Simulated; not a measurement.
Records of electronic-structure calculations.

```
! title: BiB (invented, h-BN type): relaxation and first checks
! method: DFT PBEsol, scalar-relativistic, plane waves, PAW
! program: unnamed code
! settings of one run: cutoff 420 eV, 12×12×8 k-mesh, Gaussian occupations, smearing width 0.1 eV
! cost: 4 runs, 91 s in all on 2 threads of Arm Neoverse V1, shared host (the runs of this entry)
! notes: The structure was built from a prototype and need not be the compound’s stable phase. The structure was built on a prototype and is not known to exist; its stability against other structures was not tested.
! volume per atom: 20.5 Å³
! gap on the k-mesh of the ground state: 0 eV
CELL_PARAMETERS angstrom
4.19978 0.00000 0.00000
-2.09989 3.63711 0.00000
0.00000 0.00000 5.36004
ATOMIC_POSITIONS crystal
B 0.33333 0.66667 0.25000
B 0.66667 0.33333 0.75000
Bi 0.66667 0.33333 0.25000
Bi 0.33333 0.66667 0.75000
```

[Launcher and loader lines and one remark on files are left out of these logs.]

[Logs are printed without paths, hosts, clocks, repeated set-up lines and the standing remarks that a program may print on its own settings, such as how far it seeks lower states.]

[Hosts, paths, dates, database ids (printed as entryN), source tags and the programs' standing remarks are cut or masked in the printed files.]
